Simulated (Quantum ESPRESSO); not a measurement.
**Cr (Chromium): which magnetic order is lowest**

A self-consistent run ends on one state, which hangs on the start. Several orders of Cr (Chromium) are started in Quantum ESPRESSO and their energies compared.

Program: Quantum ESPRESSO 7.5. Level of theory: LDA; plane waves with GBRV 1.5 LDA potentials, no spin-orbit coupling. Results are calculated unless marked as measured.

## 1. The structure

The structure is cubic, space group Im-3m (No. 229). The conventional cell has a = 2.884 Å, b = 2.884 Å, c = 2.884 Å, α = 90.00°, β = 90.00°, γ = 90.00°. Nearest to Cr lie 8 Cr at 2.50 Å.

Structure file:

```cif
data_structure
_symmetry_space_group_name_H-M 'P 1'
_symmetry_Int_Tables_number 1
_cell_length_a 2.4975
_cell_length_b 2.4975
_cell_length_c 2.4975
_cell_angle_alpha 109.471
_cell_angle_beta 109.471
_cell_angle_gamma 109.471
_cell_volume 11.99
loop_
_atom_site_label
_atom_site_type_symbol
_atom_site_fract_x
_atom_site_fract_y
_atom_site_fract_z
_atom_site_occupancy
Cr1 Cr 0.00000 0.00000 0.00000 1
```

The cell comes from the Crystallography Open Database.

## 2. Start 1: ferro +

The signs are those of the starting moments on the seeded atoms, the atoms that are given a moment.

pw.in reads:

```
&CONTROL
  calculation = 'scf'
  prefix = 'pwscf'
  outdir = './tmp'
  pseudo_dir = './pseudo'
  disk_io = 'nowf'
/
&SYSTEM
  ibrav = 0
  celldm(1) = 8
  nat = 1
  ntyp = 1
  ecutwfc = 40
  ecutrho = 280
  nbnd = 14
  occupations = 'smearing'
  smearing = 'fd'
  degauss = 0.00734986
  nspin = 2
  starting_magnetization(1) = 0.1786
/
&ELECTRONS
  conv_thr = 2d-09
  electron_maxstep = 150
  mixing_beta = 0.3
/
ATOMIC_SPECIES
Cr     51.9961 cr_lda_v1.5.uspp.F.UPF
CELL_PARAMETERS alat
  -0.3406113231755    0.3406113231755    0.3406113231755
   0.3406113231755   -0.3406113231755    0.3406113231755
   0.3406113231755    0.3406113231755   -0.3406113231755
ATOMIC_POSITIONS crystal
Cr      0.0000000000    0.0000000000    0.0000000000
K_POINTS automatic
12 12 12 0 0 0
```

On the command line:

```
$ OMP_NUM_THREADS=1 mpirun -n 4 pw.x -nk 4 -in pw.in > pw.out
```

The program printed:

```text
Program PWSCF v.7.5 starts

     Message from routine setup:
     using ibrav=0 with symmetry is DISCOURAGED, use correct ibrav instead

     K-points division:     npool     =       4
     Subspace diagonalization in iterative solution of the eigenvalue problem:

     G-vector sticks info
     --------------------
     sticks:   dense  smooth     PW     G-vecs:    dense   smooth      PW
     Sum         471     265    117                 6459     2779     791

     Using Slab Decomposition

     bravais-lattice index     =            0
     lattice parameter (alat)  =       8.0000  a.u.
     unit-cell volume          =      80.9296 (a.u.)^3
     number of atoms/cell      =            1
     number of atomic types    =            1
     number of electrons       =        14.00
     number of Kohn-Sham states=           14
     kinetic-energy cutoff     =      40.0000  Ry
     charge density cutoff     =     280.0000  Ry
     scf convergence threshold =      2.0E-09
     mixing beta               =       0.3000
     number of iterations used =            8  plain     mixing
     Exchange-correlation=  SLA  PZ   NOGX NOGC
                           (   1   1   0   0   0   0   0)

     celldm(1)=   8.000000  celldm(2)=   0.000000  celldm(3)=   0.000000
     celldm(4)=   0.000000  celldm(5)=   0.000000  celldm(6)=   0.000000

     crystal axes: (cart. coord. in units of alat)
               a(1) = (  -0.340611   0.340611   0.340611 )
               a(2) = (   0.340611  -0.340611   0.340611 )
               a(3) = (   0.340611   0.340611  -0.340611 )

     reciprocal axes: (cart. coord. in units 2 pi/alat)
               b(1) = ( -0.000000  1.467949  1.467949 )
               b(2) = (  1.467949 -0.000000  1.467949 )
               b(3) = (  1.467949  1.467949  0.000000 )

     PseudoPot. # 1 for Cr read from file:
     cr_lda_v1.5.uspp.F.UPF
     Pseudo is Ultrasoft + core correction, Zval = 14.0
     Generated by new atomic code, or converted to UPF format
     Using radial grid of  857 points,  6 beta functions with:
                l(1) =   0
                l(2) =   0
                l(3) =   1
                l(4) =   1
                l(5) =   2
                l(6) =   2
     Q(r) pseudized with  8 coefficients,  rinner =    0.950   0.950   0.950
                                                       0.950   0.950

     atomic species   valence    mass     pseudopotential
     Cr               14.00    51.99610     Cr( 1.00)

     Starting magnetic structure
     atomic species   magnetization
     Cr              0.179

     48 Sym. Ops., with inversion, found

   Cartesian axes

     site n.     atom                  positions (alat units)
         1        Cr     tau(   1) = (   0.0000000   0.0000000   0.0000000  )

     number of k points=    72  Fermi-Dirac smearing, width (Ry)=  0.0073
                       cart. coord. in units 2pi/alat
        k(    1) = (   0.0000000   0.0000000   0.0000000), wk =   0.0005787
        k(    2) = (   0.1223291   0.1223291   0.0000000), wk =   0.0069444
        k(    3) = (   0.2446581   0.2446581   0.0000000), wk =   0.0069444
        k(    4) = (   0.3669872   0.3669872   0.0000000), wk =   0.0069444
        k(    5) = (   0.4893163   0.4893163   0.0000000), wk =   0.0069444
        [... 67 further k-points ...]

     Dense  grid:     6459 G-vectors     FFT dimensions: (  25,  25,  25)

     Smooth grid:     2779 G-vectors     FFT dimensions: (  20,  20,  20)

     Check: negative core charge=   -0.000011
     Generating pointlists ...
     new r_m :   0.2434 (alat units)  1.9469 (a.u.) for type    1

     Initial potential from superposition of free atoms

     starting charge      13.0000, renormalised to      14.0000

     negative rho (up, down):  7.647E-04 5.330E-04
     Starting wfcs are   10 randomized atomic wfcs +    4 random wfcs

     Self-consistent Calculation

     iteration #  1     ecut=    40.00 Ry     beta= 0.30
     Davidson diagonalization with overlap
     ethr =  1.00E-02,  avg # of iterations =  4.8

     negative rho (up, down):  8.678E-04 7.829E-04

     total energy              =    -175.19428639 Ry
     estimated scf accuracy    <       2.20724468 Ry

     total magnetization       =     0.38 Bohr mag/cell
     absolute magnetization    =     0.40 Bohr mag/cell

     iteration #  2     ecut=    40.00 Ry     beta= 0.30
     Davidson diagonalization with overlap
     ethr =  1.00E-02,  avg # of iterations =  1.8

     negative rho (up, down):  7.402E-04 8.604E-04

     total energy              =    -175.44343895 Ry
     estimated scf accuracy    <       0.11243024 Ry

     total magnetization       =     0.51 Bohr mag/cell
     absolute magnetization    =     0.52 Bohr mag/cell

     iteration #  3     ecut=    40.00 Ry     beta= 0.30
     Davidson diagonalization with overlap
     ethr =  8.03E-04,  avg # of iterations =  1.9

     negative rho (up, down):  2.205E-04 7.637E-04

     total energy              =    -175.47400306 Ry
     estimated scf accuracy    <       0.02339316 Ry

     total magnetization       =     0.44 Bohr mag/cell
     absolute magnetization    =     0.45 Bohr mag/cell

     [... further iterations left out ...]

     iteration # 10     ecut=    40.00 Ry     beta= 0.30
     Davidson diagonalization with overlap
     ethr =  5.08E-08,  avg # of iterations =  1.4

     negative rho (up, down):  6.194E-04 6.186E-04

     total energy              =    -175.48425820 Ry
     estimated scf accuracy    <       0.00000011 Ry

     total magnetization       =    -0.00 Bohr mag/cell
     absolute magnetization    =     0.00 Bohr mag/cell

     iteration # 11     ecut=    40.00 Ry     beta= 0.30
     Davidson diagonalization with overlap
     ethr =  7.72E-10,  avg # of iterations =  1.2

     negative rho (up, down):  6.189E-04 6.188E-04

     total energy              =    -175.48425820 Ry
     estimated scf accuracy    <       0.00000008 Ry

     total magnetization       =    -0.00 Bohr mag/cell
     absolute magnetization    =     0.00 Bohr mag/cell

     iteration # 12     ecut=    40.00 Ry     beta= 0.30
     Davidson diagonalization with overlap
     ethr =  5.58E-10,  avg # of iterations =  1.0

     negative rho (up, down):  6.188E-04 6.188E-04

     total energy              =    -175.48425821 Ry
     estimated scf accuracy    <          3.7E-09 Ry

     total magnetization       =    -0.00 Bohr mag/cell
     absolute magnetization    =     0.00 Bohr mag/cell

     iteration # 13     ecut=    40.00 Ry     beta= 0.30
     Davidson diagonalization with overlap
     ethr =  2.61E-11,  avg # of iterations =  1.3

     negative rho (up, down):  6.188E-04 6.188E-04

     Magnetic moment per site  (integrated on atomic sphere of radius R)
     atom   1 (R=0.243)  charge= 12.2623  magn=  0.0000

     End of self-consistent calculation

     Number of k-points >= 100: set verbosity='high' to print the bands.

     the Fermi energy is    18.2900 ev

!    total energy              =    -175.48425821 Ry
     estimated scf accuracy    <          2.3E-10 Ry
     smearing contrib. (-TS)   =      -0.00175881 Ry
     internal energy E=F+TS    =    -175.48249940 Ry

     The total energy is F=E-TS. E is the sum of the following terms:
     one-electron contribution =     -59.86621379 Ry
     hartree contribution      =      37.38384638 Ry
     xc contribution           =     -22.11602238 Ry
     ewald contribution        =    -130.88410961 Ry

     total magnetization       =     0.00 Bohr mag/cell
     absolute magnetization    =     0.00 Bohr mag/cell

     convergence has been achieved in  13 iterations

=------------------------------------------------------------------------------=
   JOB DONE.
=------------------------------------------------------------------------------=
```

Elapsed: 2.6 s, on 4 MPI ranks of Arm Neoverse V2, shared host; peak memory 0.22 GiB.

The spin moment in the atom's sphere vanishes on all atoms.

Numbers from this step:

| Item | Value |
| --- | --- |
| smearing term TS | 0.02393 eV |
| magnetization | 0 μB |
| absolute magnetization | 0 μB |
| final state | non-magnetic |

Valence density in the ac plane of the conventional cell at fractional y = 0.000, with atoms of Cr within 0.2 Å of it. It is the smooth field of the valence electrons, not physical close to the nuclei.

Ten even steps from '_' (0 e/Å³) to '@' (14 e/Å³), each cell a mean:
```
##@@++..______________::##@@
%%**--________________..--##
::::..__________________..::
____________________________
____________________________
____________________________
____________________________
____________________________
____________________________
____________________________
....______________________..
**++::________________..--++
%%@@++..______________::**@@
..%%**..______________::%%##
```
Columns run along a (2.9 Å), rows up along c (2.9 Å), edges of the conventional cell, whose origin can differ from the input's. Atoms in or near the plane, at fractional coordinates: Cr at (0.00, 0.00).

## 3. Start 2: antiferro q=(0,0,1/2) +−

The cell is doubled to 2 atoms to hold this order. The wavevector q is in fractions of the reciprocal vectors of the crystal's primitive cell, as the cells of these inputs are built from it; moments change sign between cells as cos(2π q·R).

pw.in reads:

```
&CONTROL
  calculation = 'scf'
  prefix = 'pwscf'
  outdir = './tmp'
  pseudo_dir = './pseudo'
  disk_io = 'nowf'
/
&SYSTEM
  ibrav = 0
  celldm(1) = 8
  nat = 2
  ntyp = 2
  ecutwfc = 40
  ecutrho = 280
  nbnd = 21
  occupations = 'smearing'
  smearing = 'fd'
  degauss = 0.00734986
  nspin = 2
  starting_magnetization(1) = 0.1786
  starting_magnetization(2) = -0.1786
/
&ELECTRONS
  conv_thr = 4d-09
  electron_maxstep = 150
  mixing_beta = 0.3
/
ATOMIC_SPECIES
Cr1    51.9961 cr_lda_v1.5.uspp.F.UPF
Cr2    51.9961 cr_lda_v1.5.uspp.F.UPF
CELL_PARAMETERS alat
  -0.3406113231755    0.3406113231755    0.3406113231755
   0.3406113231755   -0.3406113231755    0.3406113231755
   0.6812226463510    0.6812226463510   -0.6812226463510
ATOMIC_POSITIONS crystal
Cr1     0.0000000000    0.0000000000    0.0000000000
Cr2     0.0000000000    0.0000000000    0.5000000000
K_POINTS automatic
12 12 6 0 0 0
```

The program printed:

```text
[banner, memory and clock lines left out]
Program PWSCF v.7.5 starts

     Message from routine setup:
     using ibrav=0 with symmetry is DISCOURAGED, use correct ibrav instead

     bravais-lattice index     =            0
     lattice parameter (alat)  =       8.0000  a.u.
     unit-cell volume          =     161.8591 (a.u.)^3
     number of atoms/cell      =            2
     number of atomic types    =            2
     number of electrons       =        28.00
     number of Kohn-Sham states=           21
     kinetic-energy cutoff     =      40.0000  Ry
     charge density cutoff     =     280.0000  Ry
     scf convergence threshold =      4.0E-09
     mixing beta               =       0.3000
     number of iterations used =            8  plain     mixing
     Exchange-correlation=  SLA  PZ   NOGX NOGC
                           (   1   1   0   0   0   0   0)

     celldm(1)=   8.000000  celldm(2)=   0.000000  celldm(3)=   0.000000
     celldm(4)=   0.000000  celldm(5)=   0.000000  celldm(6)=   0.000000

     crystal axes: (cart. coord. in units of alat)
               a(1) = (  -0.340611   0.340611   0.340611 )
               a(2) = (   0.340611  -0.340611   0.340611 )
               a(3) = (   0.681223   0.681223  -0.681223 )

     reciprocal axes: (cart. coord. in units 2 pi/alat)
               b(1) = ( -0.000000  1.467949  1.467949 )
               b(2) = (  1.467949 -0.000000  1.467949 )
               b(3) = (  0.733974  0.733974  0.000000 )

     PseudoPot. # 1 for Cr read from file:
     cr_lda_v1.5.uspp.F.UPF
     Pseudo is Ultrasoft + core correction, Zval = 14.0

     PseudoPot. # 2 for Cr read from file:
     cr_lda_v1.5.uspp.F.UPF
     Pseudo is Ultrasoft + core correction, Zval = 14.0

     atomic species   valence    mass     pseudopotential
     Cr1              14.00    51.99610     Cr( 1.00)
     Cr2              14.00    51.99610     Cr( 1.00)

     Starting magnetic structure
     atomic species   magnetization
     Cr1             0.179
     Cr2            -0.179

      8 Sym. Ops., with inversion, found

   Cartesian axes

     site n.     atom                  positions (alat units)
         1        Cr1    tau(   1) = (   0.0000000   0.0000000   0.0000000  )
         2        Cr2    tau(   2) = (   0.3406113   0.3406113  -0.3406113  )

     number of k points=   154  Fermi-Dirac smearing, width (Ry)=  0.0073

     Number of k-points >= 100: set verbosity='high' to print them.

     Dense  grid:    12839 G-vectors     FFT dimensions: (  25,  25,  54)

     Smooth grid:     5515 G-vectors     FFT dimensions: (  20,  20,  40)

     Check: negative core charge=   -0.000011
     Generating pointlists ...
     new r_m :   0.2434 (alat units)  1.9469 (a.u.) for type    1
     new r_m :   0.2434 (alat units)  1.9469 (a.u.) for type    2

     Initial potential from superposition of free atoms

     starting charge      26.0000, renormalised to      28.0000

     negative rho (up, down):  1.202E-03 1.202E-03
     Starting wfcs are   20 randomized atomic wfcs +    1 random wfcs

     Self-consistent Calculation

     iteration #  1     ecut=    40.00 Ry     beta= 0.30
     Davidson diagonalization with overlap
     ethr =  1.00E-02,  avg # of iterations =  3.4

     negative rho (up, down):  1.520E-03 1.520E-03

     total energy              =    -350.46030013 Ry
     estimated scf accuracy    <       4.22850372 Ry

     total magnetization       =    -0.00 Bohr mag/cell
     absolute magnetization    =     1.36 Bohr mag/cell

     iteration #  2     ecut=    40.00 Ry     beta= 0.30
     Davidson diagonalization with overlap
     ethr =  1.00E-02,  avg # of iterations =  2.0

     negative rho (up, down):  1.503E-03 1.503E-03

     total energy              =    -350.87153289 Ry
     estimated scf accuracy    <       0.23695964 Ry

     total magnetization       =     0.00 Bohr mag/cell
     absolute magnetization    =     2.06 Bohr mag/cell

     [... further iterations left out ...]

     iteration # 16     ecut=    40.00 Ry     beta= 0.30
     Davidson diagonalization with overlap
     ethr =  3.15E-11,  avg # of iterations =  2.2

     negative rho (up, down):  1.146E-03 1.146E-03

     total energy              =    -350.96851973 Ry
     estimated scf accuracy    <          7.1E-09 Ry

     total magnetization       =     0.00 Bohr mag/cell
     absolute magnetization    =     0.00 Bohr mag/cell

     iteration # 17     ecut=    40.00 Ry     beta= 0.30
     Davidson diagonalization with overlap
     ethr =  2.54E-11,  avg # of iterations =  2.0

     negative rho (up, down):  1.146E-03 1.146E-03

     Magnetic moment per site  (integrated on atomic sphere of radius R)
     atom   1 (R=0.243)  charge= 12.2634  magn=  0.0000
     atom   2 (R=0.243)  charge= 12.2634  magn=  0.0000

     End of self-consistent calculation

     Number of k-points >= 100: set verbosity='high' to print the bands.

     the Fermi energy is    18.2899 ev

!    total energy              =    -350.96851974 Ry
     estimated scf accuracy    <          3.0E-10 Ry
     smearing contrib. (-TS)   =      -0.00351763 Ry
     internal energy E=F+TS    =    -350.96500211 Ry

     The total energy is F=E-TS. E is the sum of the following terms:
     one-electron contribution =    -119.73275610 Ry
     hartree contribution      =      74.76808343 Ry
     xc contribution           =     -44.23211022 Ry
     ewald contribution        =    -261.76821922 Ry

     total magnetization       =     0.00 Bohr mag/cell
     absolute magnetization    =     0.00 Bohr mag/cell

     convergence has been achieved in  17 iterations
```

Run time: 20 s. Hardware: 4 MPI ranks; peak memory 0.33 GiB.

The spin moment in the atom's sphere vanishes on all atoms.

This step gave:

- smearing term TS: 0.04786 eV
- magnetization: 0 μB
- absolute magnetization: 0 μB
- final state: non-magnetic

[end of part 1 of 2]

[Logs and program files are shortened in this print: banners, set-up blocks, solver, clock and traceback lines can be left out without a mark of their own.]

[Logs are printed without paths, hosts, clocks, repeated set-up lines and the standing remarks that a program may print on its own settings, such as how far it seeks lower states.]

[Hosts, paths, dates, database ids (printed as entryN), source tags and the programs' standing remarks are cut or masked in the printed files.]

[Where a cell is said to come from a database of computed structures, the database is the Materials Project.]
